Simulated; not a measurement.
# Current across vacuum gaps: Mg(0001) / 3.5 Å vacuum / Mg(0001) and others, part 2 of 2

The current across several gaps between the same faces, first Mg(0001) / 3.5 Å vacuum / Mg(0001).

unnamed code; plane-wave DFT, LDA, PAW files; density and current solved under bias between two reservoirs (Landauer), atoms on ideal sites.

So far, conductance at 0 V per cell (G₀): step 2 (gap of 3.5 Å) 0.684; step 3 (another cell, gap 4.5 A, plane to plane) 0.247.

## 4. Gap of 5.5 Å, plane to plane

The gap changes to 5.5 Å.

The cell differs from the one that the last finished run ended in (c 65.393 → 66.393 Å).

Contents of input.yaml:

```yaml
crystal:
  lattice:
    - [3.20927, 0.0, 0.0]
    - [-1.604635, 2.7793093476, 0.0]
    - [0.0, 0.0, 66.39297]
  atoms:
    - { symbol: Mg, position: [0.3333333333, 0.6666666667, 0.1054328493] }
    - { symbol: Mg, position: [0.6666666667, 0.3333333333, 0.1446714163] }
    - { symbol: Mg, position: [0.3333333333, 0.6666666667, 0.1839099832] }
    - { symbol: Mg, position: [0.6666666667, 0.3333333333, 0.2231485502] }
    - { symbol: Mg, position: [0.3333333333, 0.6666666667, 0.2623871172] }
    - { symbol: Mg, position: [0.6666666667, 0.3333333333, 0.3016256842] }
    - { symbol: Mg, position: [0.3333333333, 0.6666666667, 0.3408642511] }
    - { symbol: Mg, position: [0.6666666667, 0.3333333333, 0.3801028181] }
    - { symbol: Mg, position: [0.3333333333, 0.6666666667, 0.4193413851] }
    - { symbol: Mg, position: [0.6666666667, 0.3333333333, 0.4585799521] }
    - { symbol: Mg, position: [0.6666666667, 0.3333333333, 0.5414200479] }
    - { symbol: Mg, position: [0.3333333333, 0.6666666667, 0.5806586149] }
    - { symbol: Mg, position: [0.6666666667, 0.3333333333, 0.6198971819] }
    - { symbol: Mg, position: [0.3333333333, 0.6666666667, 0.6591357489] }
    - { symbol: Mg, position: [0.6666666667, 0.3333333333, 0.6983743158] }
    - { symbol: Mg, position: [0.3333333333, 0.6666666667, 0.7376128828] }
    - { symbol: Mg, position: [0.6666666667, 0.3333333333, 0.7768514498] }
    - { symbol: Mg, position: [0.3333333333, 0.6666666667, 0.8160900168] }
    - { symbol: Mg, position: [0.6666666667, 0.3333333333, 0.8553285837] }
    - { symbol: Mg, position: [0.3333333333, 0.6666666667, 0.8945671507] }
kpoints:
  mp_grid: { grid: [7, 7, 1] }
hamiltonian:
  xc: lda
scf:
  occupations: { method: fermi_dirac, width: 0.1 }
  max_iter: 80
output:
  current_voltage:
    leads: [[4, 6], [14, 16]]
    bias: [0.25, 0.5, 1.0]
    kmesh: [16, 16]
    de: 0.036
    electrode_ends: [9, 10]
  write_potential: true
  write_density: true
  volumetric_format: npy
```

Run with:

```
> dft run input.yaml --threads 8 --pin off --max-ram 14336MiB --backend cpu --events-out ev --progress --plain --runs-dir out
```

Numbers of over 12 decimals in the logs are rounded to 6 here.

Output:

```text
[...]
Crystal: 20 atoms, lattice volume = 592.196 Å³
Basis set: ecut = 420 eV, 11765 PW (Γ)
Bands: 120, of which v1, the nominal top of the filled ones, is band 100 counted from 1 (99 counted from 0)
Symmetry: 12 space group operations
[...]
k-points: 8 of 49 (time reversal used)
[...]
--- Current–voltage curve ---
[...]
electrodes : end at 30.45 and 35.95 Å
  density    : 162 bands, filled at a thermal energy of 1.000e-1 eV; current at 300 K
[...]
+0.25     1.0351e-6           1.1697e-6            1.0352e-6      8.8826e-11     +0.238           4.72e-3           27.2   6
[...]
+1     3.8975e-6           3.8149e-6            3.8962e-6      2.7650e-10     +0.955           1.90e-2           41.9   5
  At 0 V the conductance is 4.5311e-6 S, 5.0799e13 S/m².
[key lines of the parts left out:]
SCF converged after 7 iterations
Free energy (F): -38030.670263 eV
Fermi energy:    3.485098 eV
```

The job ended after 88 s (8 threads of Intel Xeon 6975P-C (Granite Rapids), shared host; peak memory 3.3 GiB; 9 min of CPU time).

Numbers from this step:

| Item | Value |
| --- | --- |
| free energy | -38030.6703 eV |
| energy at zero smearing | -38030.5254 eV |
| Fermi energy | 3.485 eV |
| conductance at 0 V | 5.08e13 S/m² |
| conductance at 0 V per cell | 0.05848 G₀ |
| current at 0.25 V | 1.04e-6 A |
| voltage drop at 0.25 V | 0.2384 V |
| current at 0.5 V | 1.85e-6 A |
| voltage drop at 0.5 V | 0.4781 V |
| current at 1 V | 3.90e-6 A |
| voltage drop at 1 V | 0.9546 V |
| I/V at the lowest positive bias, per cell | 0.05344 G₀ |

Cell area 8.920 Å². Table of current through one cell, I by bias:

| bias (V) | current through one cell, I (μA) |
| --- | --- |
| 0.000 | 0 |
| 0.250 | 1.04 |
| 0.500 | 1.85 |
| 1.000 | 3.90 |

I/V at 0.25 V is 0.05344 G0 per cell, against 0.2200 at 4.5 Å.

## 5. Gap of 6.5 Å, plane to plane

The electrodes are moved to 6.5 Å; the physical settings stay.

The cell differs from the one that the last finished run ended in (c 66.393 → 67.393 Å).

Contents of input.yaml:

```yaml
crystal:
  lattice:
    - [3.20927, 0.0, 0.0]
    - [-1.604635, 2.7793093476, 0.0]
    - [0.0, 0.0, 67.39297]
  atoms:
    - { symbol: Mg, position: [0.3333333333, 0.6666666667, 0.1038684005] }
    - { symbol: Mg, position: [0.6666666667, 0.3333333333, 0.1425247322] }
    - { symbol: Mg, position: [0.3333333333, 0.6666666667, 0.1811810638] }
    - { symbol: Mg, position: [0.6666666667, 0.3333333333, 0.2198373955] }
    - { symbol: Mg, position: [0.3333333333, 0.6666666667, 0.2584937272] }
    - { symbol: Mg, position: [0.6666666667, 0.3333333333, 0.2971500588] }
    - { symbol: Mg, position: [0.3333333333, 0.6666666667, 0.3358063905] }
    - { symbol: Mg, position: [0.6666666667, 0.3333333333, 0.3744627222] }
    - { symbol: Mg, position: [0.3333333333, 0.6666666667, 0.4131190538] }
    - { symbol: Mg, position: [0.6666666667, 0.3333333333, 0.4517753855] }
    - { symbol: Mg, position: [0.6666666667, 0.3333333333, 0.5482246145] }
    - { symbol: Mg, position: [0.3333333333, 0.6666666667, 0.5868809462] }
    - { symbol: Mg, position: [0.6666666667, 0.3333333333, 0.6255372778] }
    - { symbol: Mg, position: [0.3333333333, 0.6666666667, 0.6641936095] }
    - { symbol: Mg, position: [0.6666666667, 0.3333333333, 0.7028499412] }
    - { symbol: Mg, position: [0.3333333333, 0.6666666667, 0.7415062728] }
    - { symbol: Mg, position: [0.6666666667, 0.3333333333, 0.7801626045] }
    - { symbol: Mg, position: [0.3333333333, 0.6666666667, 0.8188189362] }
    - { symbol: Mg, position: [0.6666666667, 0.3333333333, 0.8574752678] }
    - { symbol: Mg, position: [0.3333333333, 0.6666666667, 0.8961315995] }
kpoints:
  mp_grid: { grid: [7, 7, 1] }
hamiltonian:
  xc: lda
scf:
  occupations: { method: fermi_dirac, width: 0.1 }
  max_iter: 80
output:
  current_voltage:
    leads: [[4, 6], [14, 16]]
    bias: [0.25, 0.5, 1.0]
    kmesh: [16, 16]
    de: 0.036
    electrode_ends: [9, 10]
  write_potential: true
  write_density: true
  volumetric_format: npy
```

Output:

```text
[...]
Crystal: 20 atoms, lattice volume = 601.115 Å³
Basis set: ecut = 420 eV, 11913 PW (Γ)
Bands: 120, of which v1, the nominal top of the filled ones, is band 100 counted from 1 (99 counted from 0)
Symmetry: 12 space group operations
[...]
k-points: 8 of 49 (time reversal used)
[...]
k-point 7: bands = [... 96 lower, 3.7429, 3.7450, 3.7451, 3.7470, 3.7646, 3.7664, 3.8907, 3.8909, ... 16 higher]
--- Current–voltage curve ---
[...]
electrodes : end at 30.45 and 36.95 Å
  density    : 163 bands, filled at a thermal energy of 1.000e-1 eV; current at 300 K
[...]
+0.5     3.8844e-7           3.8440e-7            3.8848e-7      1.5988e-10     +0.494           7.91e-3           29.1   4
[...]
At 0 V the conductance is 8.8709e-7 S, 9.9454e12 S/m².
[key lines of the parts left out:]
SCF converged after 7 iterations
Free energy (F): -38030.639866 eV
Fermi energy:    3.380940 eV
```

The job ended after 1.7 min (8 threads; peak memory 3.4 GiB; 10 min of CPU time).

Numbers from this step:

```
free energy                               : -38030.6399 eV
energy at zero smearing                   : -38030.4944 eV
Fermi energy                              : 3.381 eV
conductance at 0 V                        : 9.95e12 S/m²
conductance at 0 V per cell               : 0.01145 G₀
current at 0.25 V                         : 2.09e-7 A
voltage drop at 0.25 V                    : 0.2471 V
current at 0.5 V                          : 3.88e-7 A
voltage drop at 0.5 V                     : 0.4944 V
current at 1 V                            : 8.22e-7 A
voltage drop at 1 V                       : 0.9884 V
I/V at the lowest positive bias, per cell : 0.01077 G₀
```

Cell area 8.920 Å². Table of current through one cell, I by bias:

| bias (V) | current through one cell, I (μA) |
| --- | --- |
| 0.000 | 0 |
| 0.250 | 0.209 |
| 0.500 | 0.388 |
| 1.000 | 0.822 |

I/V at 0.25 V is 0.01077 G0 per cell, against 0.05344 at 5.5 Å.

By hand for the two widest gaps: β = ln(0.0534/0.0108) / (6.5 − 5.5) Å = 1.60 Å⁻¹, and ħ²β²/8m = 0.9525 eV Å² × β² = 2.44 eV.

## 6. Cost and result by level

Times are for 8 threads of Intel Xeon 6975P-C (Granite Rapids), shared host. The runs compared:

| no. | gap (A, plane to plane) | I/V at the lowest positive bias, per cell (G₀) | current at 0.25 V (A) | current at 0.5 V (A) | time | memory (GiB) |
| --- | --- | --- | --- | --- | --- | --- |
| 1 | 3.5 | 0.6353 | 1.23e-5 | 2.28e-5 | 1.9 min | 3.4 |
| 2 | 4.5 | 0.2200 | 4.26e-6 | 7.37e-6 | 97 s | 3.4 |
| 3 | 5.5 | 0.05344 | 1.04e-6 | 1.85e-6 | 88 s | 3.3 |
| 4 | 6.5 | 0.01077 | 2.09e-7 | 3.88e-7 | 1.7 min | 3.4 |

The runs together. Transmission per spin at 0 V, zone mean against energy, zero at the Fermi level:

| energy (eV) | 3.5 | 4.5 | 5.5 | 6.5 |
| --- | --- | --- | --- | --- |
| -0.288 | 0.601 | 0.209 | 0.0445 | 0.00781 |
| -0.252 | 0.620 | 0.201 | 0.0435 | 0.00784 |
| -0.216 | 0.585 | 0.202 | 0.0450 | 0.00822 |
| -0.180 | 0.605 | 0.210 | 0.0474 | 0.00876 |
| -0.144 | 0.597 | 0.213 | 0.0495 | 0.00927 |
| -0.108 | 0.621 | 0.222 | 0.0519 | 0.00982 |
| -0.072 | 0.627 | 0.229 | 0.0541 | 0.0104 |
| -0.036 | 0.664 | 0.238 | 0.0563 | 0.0109 |
| 0.000 | 0.682 | 0.248 | 0.0585 | 0.0114 |
| 0.036 | 0.706 | 0.253 | 0.0603 | 0.0119 |
| 0.072 | 0.722 | 0.264 | 0.0633 | 0.0126 |
| 0.108 | 0.685 | 0.260 | 0.0646 | 0.0132 |
| 0.144 | 0.706 | 0.268 | 0.0670 | 0.0139 |
| 0.180 | 0.740 | 0.279 | 0.0695 | 0.0145 |
| 0.216 | 0.731 | 0.294 | 0.0701 | 0.0150 |
| 0.252 | 0.692 | 0.266 | 0.0931 | 0.0196 |
| 0.288 | 0.688 | 0.287 | 0.0729 | 0.0162 |

## 7. Summary of results

```
I/V at 0.25 V, gap 3.5 Å                      : 0.6353 G0 per cell
I/V at 0.25 V, gap 4.5 Å                      : 0.2200 G0 per cell
I/V at 0.25 V, gap 5.5 Å                      : 0.05344 G0 per cell
I/V at 0.25 V, gap 6.5 Å                      : 0.01077 G0 per cell
decay constant β over all gaps                : 1.36 Å⁻¹
decay constant β between the two widest gaps  : 1.60 Å⁻¹
apparent barrier ħ²β²/8m from the widest gaps : 2.44 eV
```

What this shows: Between the two widest gaps the current (at 0.25 V) falls by a factor of 5.0 per ångström (β = 1.6 Å⁻¹), an apparent barrier of 2.4 eV. The gaps are counted from plane to plane of nuclei. Over all gaps β is 1.4 Å⁻¹, lower, since the current saturates towards contact (0.64 G0 per cell at 3.5 Å). An apparent barrier under the work function is expected while the two surface potentials overlap. At 1 V the share of the bias that falls between the cuts in the two leads rises from 41 % at 3.5 Å to 98.8 % at 6.5 Å. On every other k-point the current at 4.5 Å differs by up to 16 % (at 0.25 V), so the mesh isn't converged.

[Logs are printed without paths, hosts, clocks, repeated set-up lines and the standing remarks that a program may print on its own settings, such as how far it seeks lower states.]

[Hosts, paths, dates, database ids (printed as entryN), source tags and the programs' standing remarks are cut or masked in the printed files.]
